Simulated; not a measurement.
# Nb(100) with 4 layers of random Nb-Re, 2x2: scattering by chemical disorder, part 2 of 2

How strongly does chemical disorder scatter in Nb(100) with 4 layers of random Nb-Re, 2x2?

unnamed code; plane-wave DFT, PBE, PAW files; ballistic transport by layer matching (Landauer), zero bias; PAW set soft_1.

So far. Step 3 (With 8 alloy layers): Over the solved energies the transmission per spin lies between 2.72 and 2.87, out of 11.0 channels of the lead on average (up to 11.7).

### 4. With 12 alloy layers

In 12 layers a share of 0.75 of the sites is given to Re at random. A fresh draw is used; the growth of the resistance with length is what counts.

System of this step: Nb(100) with 12 layers of random Nb-Re, 2x2. The cell holds 88 atoms: 52 Nb and 36 Re. Its edges and angles: a = 6.613 Å, b = 6.613 Å, c = 36.369 Å, α = 90.0°, β = 90.0°, γ = 90.0°. It derives from Nb. Regions: lead, 40 atoms (40 Nb); scattering region, 48 atoms (36 Re and 12 Nb). The structure is stacked along c, and the current runs across the ab planes.

input.yaml

```yaml
crystal:
  lattice:
    - [6.6126, 0.0, 0.0]
    - [0.0, 6.6126, 0.0]
    - [0.0, 0.0, 36.3693]
  atoms:
    - { symbol: Nb, position: [0.0, 0.0, 0.0227272727] }
    - { symbol: Nb, position: [0.0, 0.5, 0.0227272727] }
    - { symbol: Nb, position: [0.5, 0.0, 0.0227272727] }
    - { symbol: Nb, position: [0.5, 0.5, 0.0227272727] }
    - { symbol: Nb, position: [0.25, 0.25, 0.0681818182] }
    - { symbol: Nb, position: [0.25, 0.75, 0.0681818182] }
    - { symbol: Nb, position: [0.75, 0.25, 0.0681818182] }
    - { symbol: Nb, position: [0.75, 0.75, 0.0681818182] }
    - { symbol: Nb, position: [0.0, 0.0, 0.1136363636] }
    - { symbol: Nb, position: [0.0, 0.5, 0.1136363636] }
    - { symbol: Nb, position: [0.5, 0.0, 0.1136363636] }
    - { symbol: Nb, position: [0.5, 0.5, 0.1136363636] }
    - { symbol: Nb, position: [0.25, 0.25, 0.1590909091] }
    - { symbol: Nb, position: [0.25, 0.75, 0.1590909091] }
    - { symbol: Nb, position: [0.75, 0.25, 0.1590909091] }
    - { symbol: Nb, position: [0.75, 0.75, 0.1590909091] }
    - { symbol: Nb, position: [0.0, 0.0, 0.2045454545] }
    - { symbol: Nb, position: [0.0, 0.5, 0.2045454545] }
    - { symbol: Nb, position: [0.5, 0.0, 0.2045454545] }
    - { symbol: Nb, position: [0.5, 0.5, 0.2045454545] }
    - { symbol: Re, position: [0.25, 0.25, 0.25] }
    - { symbol: Re, position: [0.25, 0.75, 0.25] }
    - { symbol: Re, position: [0.75, 0.25, 0.25] }
    - { symbol: Re, position: [0.75, 0.75, 0.25] }
    - { symbol: Re, position: [0.0, 0.0, 0.2954545455] }
    - { symbol: Re, position: [0.0, 0.5, 0.2954545455] }
    - { symbol: Nb, position: [0.5, 0.0, 0.2954545455] }
    - { symbol: Re, position: [0.5, 0.5, 0.2954545455] }
    - { symbol: Re, position: [0.25, 0.25, 0.3409090909] }
    - { symbol: Re, position: [0.25, 0.75, 0.3409090909] }
    - { symbol: Re, position: [0.75, 0.25, 0.3409090909] }
    - { symbol: Re, position: [0.75, 0.75, 0.3409090909] }
    - { symbol: Re, position: [0.0, 0.0, 0.3863636364] }
    - { symbol: Nb, position: [0.0, 0.5, 0.3863636364] }
    - { symbol: Re, position: [0.5, 0.0, 0.3863636364] }
    - { symbol: Re, position: [0.5, 0.5, 0.3863636364] }
    - { symbol: Re, position: [0.25, 0.25, 0.4318181818] }
    - { symbol: Re, position: [0.25, 0.75, 0.4318181818] }
    - { symbol: Re, position: [0.75, 0.25, 0.4318181818] }
    - { symbol: Re, position: [0.75, 0.75, 0.4318181818] }
    - { symbol: Re, position: [0.0, 0.0, 0.4772727273] }
    - { symbol: Re, position: [0.0, 0.5, 0.4772727273] }
    - { symbol: Re, position: [0.5, 0.0, 0.4772727273] }
    - { symbol: Nb, position: [0.5, 0.5, 0.4772727273] }
    - { symbol: Nb, position: [0.25, 0.25, 0.5227272727] }
    - { symbol: Re, position: [0.25, 0.75, 0.5227272727] }
    - { symbol: Nb, position: [0.75, 0.25, 0.5227272727] }
    - { symbol: Nb, position: [0.75, 0.75, 0.5227272727] }
    - { symbol: Re, position: [0.0, 0.0, 0.5681818182] }
    - { symbol: Re, position: [0.0, 0.5, 0.5681818182] }
    - { symbol: Re, position: [0.5, 0.0, 0.5681818182] }
    - { symbol: Re, position: [0.5, 0.5, 0.5681818182] }
    - { symbol: Re, position: [0.25, 0.25, 0.6136363636] }
    - { symbol: Re, position: [0.25, 0.75, 0.6136363636] }
    - { symbol: Re, position: [0.75, 0.25, 0.6136363636] }
    - { symbol: Re, position: [0.75, 0.75, 0.6136363636] }
    - { symbol: Nb, position: [0.0, 0.0, 0.6590909091] }
    - { symbol: Nb, position: [0.0, 0.5, 0.6590909091] }
    - { symbol: Re, position: [0.5, 0.0, 0.6590909091] }
    - { symbol: Nb, position: [0.5, 0.5, 0.6590909091] }
    - { symbol: Re, position: [0.25, 0.25, 0.7045454545] }
    - { symbol: Nb, position: [0.25, 0.75, 0.7045454545] }
    - { symbol: Re, position: [0.75, 0.25, 0.7045454545] }
    - { symbol: Re, position: [0.75, 0.75, 0.7045454545] }
    - { symbol: Nb, position: [0.0, 0.0, 0.75] }
    - { symbol: Re, position: [0.0, 0.5, 0.75] }
    - { symbol: Nb, position: [0.5, 0.0, 0.75] }
    - { symbol: Re, position: [0.5, 0.5, 0.75] }
    - { symbol: Nb, position: [0.25, 0.25, 0.7954545455] }
    - { symbol: Nb, position: [0.25, 0.75, 0.7954545455] }
    - { symbol: Nb, position: [0.75, 0.25, 0.7954545455] }
    - { symbol: Nb, position: [0.75, 0.75, 0.7954545455] }
    - { symbol: Nb, position: [0.0, 0.0, 0.8409090909] }
    - { symbol: Nb, position: [0.0, 0.5, 0.8409090909] }
    - { symbol: Nb, position: [0.5, 0.0, 0.8409090909] }
    - { symbol: Nb, position: [0.5, 0.5, 0.8409090909] }
    - { symbol: Nb, position: [0.25, 0.25, 0.8863636364] }
    - { symbol: Nb, position: [0.25, 0.75, 0.8863636364] }
    - { symbol: Nb, position: [0.75, 0.25, 0.8863636364] }
    - { symbol: Nb, position: [0.75, 0.75, 0.8863636364] }
    - { symbol: Nb, position: [0.0, 0.0, 0.9318181818] }
    - { symbol: Nb, position: [0.0, 0.5, 0.9318181818] }
    - { symbol: Nb, position: [0.5, 0.0, 0.9318181818] }
    - { symbol: Nb, position: [0.5, 0.5, 0.9318181818] }
    - { symbol: Nb, position: [0.25, 0.25, 0.9772727273] }
    - { symbol: Nb, position: [0.25, 0.75, 0.9772727273] }
    - { symbol: Nb, position: [0.75, 0.25, 0.9772727273] }
    - { symbol: Nb, position: [0.75, 0.75, 0.9772727273] }
kpoints:
  mp_grid: { grid: [4, 4, 1] }
hamiltonian:
  xc: pbe
  pseudopotentials: { kind: paw, paw: { folder: soft_1 } }
scf:
  occupations: { method: fermi_dirac, width: 0.1 }
output:
  transmission: { leads: [[0, 4]], kmesh: [8, 8], e_range: [-0.05, 0.05], de: 0.05 }
  write_potential: true
  write_density: true
  volumetric_format: npy
```

Command:

```bash
> dft run input.yaml --threads 4 --pin off --max-ram 15360MiB --backend cpu --events-out ev --progress --plain --runs-dir out
```

Numbers of over 12 decimals in the logs are rounded to 6 here.

Output:

```text
[...]
Crystal: 88 atoms, lattice volume = 1590.301 Å³
Basis set: ecut = 420 eV, 31009 PW (Γ)
Bands: 730, of which v1, the nominal top of the filled ones, is band 608 counted from 1 (607 counted from 0)
Symmetry: 1 space group operations
[...]
k-points: 10 of 16 (time reversal used)
[...]
SCF iter   1: F=—  HF=-628073.173991 eV  |F-HF|=—  |Δ(HF+E_count)|=         —  Δρ=9.53e-2  dr2=5.68e3  ethr=3.10e-3  ⟨swp⟩=4.1  Hψ=23053  notcnv=0  defer=1
[...]
SCF iter  12: F=-628004.960845 eV  HF=-628004.960845 eV  |F-HF|=9.66e-9  |Δ(HF+E_count)|=   1.16e-9  Δρ=1.78e-7  dr2=9.49e-9  ethr=8.22e-12  ⟨swp⟩=1.8  Hψ=7680  notcnv=0
SCF 1 converged in 12 iterations: F = -628004.960845 eV  dr2 = 9.49e-9
[...]
transmission: 243 of 2346 steps passed
transmission: 477 of 2346 steps passed
[...]
transmission: 2346 of 2346 steps passed
SCF converged after 12 iterations
Free energy (F): -628004.960845 eV
[...]
Internal energy: -628001.746652 eV  (E = F + TS)
E sigma→0 (E₀):  -628003.353749 eV
Entropy (-TS):   -3.214193 eV (-36.525 meV/atom)
Fermi energy:    18.517953 eV
[...]
--- Band table (eV; the first three rows and the last of 10) ---
  k-point 0: bands = [... 604 lower, 18.7482, 18.7690, 18.7888, 18.8202, 18.8243, 18.8573, 18.8574, 18.8825, ... 118 higher]
  k-point 1: bands = [... 604 lower, 18.5394, 18.5577, 18.5647, 18.5838, 18.5921, 18.6211, 18.6460, 18.6495, ... 118 higher]
  k-point 2: bands = [... 604 lower, 18.4085, 18.4209, 18.4296, 18.4688, 18.4835, 18.4888, 18.5278, 18.5347, ... 118 higher]
  k-point 9: bands = [... 604 lower, 17.9701, 17.9779, 17.9792, 17.9828, 18.1672, 18.1677, 18.1689, 18.1704, ... 118 higher]
--- Transmission ---
  basis      : 385 plane waves across, 69 finite elements along
  points     : 34, standing for a mesh of 8 x 8
[...]
channels       : 1.085938e1 a spin
[...]
junction   : crystal 0 to crystal 0, 0.70 to 35.41 Å
    transmission   : 2.448790e0 a spin
[...]
```

The job ended after 43 min (4 threads of Arm Neoverse V1, shared host; peak memory 9.3 GiB).

This step gave:

```yaml
free_energy: -628004.9608 eV
energy_at_zero_smearing: -628003.3537 eV
fermi_energy: 18.52 eV
transmission_per_spin_nearest_the_fermi_level: 2.449
step_of_the_lead_s_potential: 11.4 meV
```

Per spin. The transmission, zone mean by energy, zero at the Fermi level:

```tsv
energy (eV)	transmission, zone mean
-0.0500	2.55
0.0000	2.45
0.0500	2.36
```

Over the solved energies the transmission per spin lies between 2.36 and 2.55, out of 11.0 channels of the lead on average (up to 11.7).

### 5. Resistance against length

This step: plane-wave DFT, PBE, PAW files; ballistic transport by layer matching (Landauer), zero bias; residual resistivity from the slope of the area resistance, atoms on the host's lattice; PAW set soft_1.

Numbers from this step:

```yaml
resistivity: 52.79 µΩ cm
intercept: 0.7629 fΩ m²
scatter_about_the_fit: 0.03148 fΩ m²
```

Resistance, by row:

```tsv
run	length (Å)	T	channels N	RA (fΩ m²)
n4	6.613	3.517	10.96	1.09
n8	13.23	2.795	10.98	1.506
n12	19.84	2.452	10.98	1.788
```

Area resistance against length of the alloy:

```tsv
length of the alloy (Å)	area resistance (fΩ m²)
6.61	1.09
13.23	1.51
19.84	1.79
```

The area resistance goes from 1.1 to 1.8 fΩ m² between 6.6 and 19.8 Å, a slope of 53 µΩ cm.

By hand from the end points: (1.788 − 1.090) fΩ m² / (19.84 − 6.61) Å = 53 µΩ cm, since 1 fΩ m² per Å is 1000 µΩ cm.

### 6. Results

| Item | Value |
| --- | --- |
| resistivity from the slope | 52.8 µΩ cm |
| area resistance over 6.61 Å | 1.09 fΩ m² |
| area resistance over 13.2 Å | 1.51 fΩ m² |
| area resistance over 19.8 Å | 1.79 fΩ m² |

What this shows: The slope gives 53 µΩ cm. The points scatter by 0.031 fΩ m² about the line, with one random draw a length in a 2x2 cell, so the slope is a rough value. Read with a model of isotropic scattering on a spherical Fermi surface and the lead's 1.9×10¹⁵ S/m², this slope means a mean free path near 7.4 Å (a rough figure, since the alloy's own channel count differs); over these lengths the model's slope is within 3 % of its bulk resistivity. The atoms sit on the host's lattice, so scattering by size misfit is left out. With 75 % of Re, whose own structure is another, this is a hypothetical phase. Spin-orbit coupling is left out, which matters for Re.

[Logs are printed without paths, hosts, clocks, repeated set-up lines and the standing remarks that a program may print on its own settings, such as how far it seeks lower states.]

[Hosts, paths, dates, database ids (printed as entryN), source tags and the programs' standing remarks are cut or masked in the printed files.]
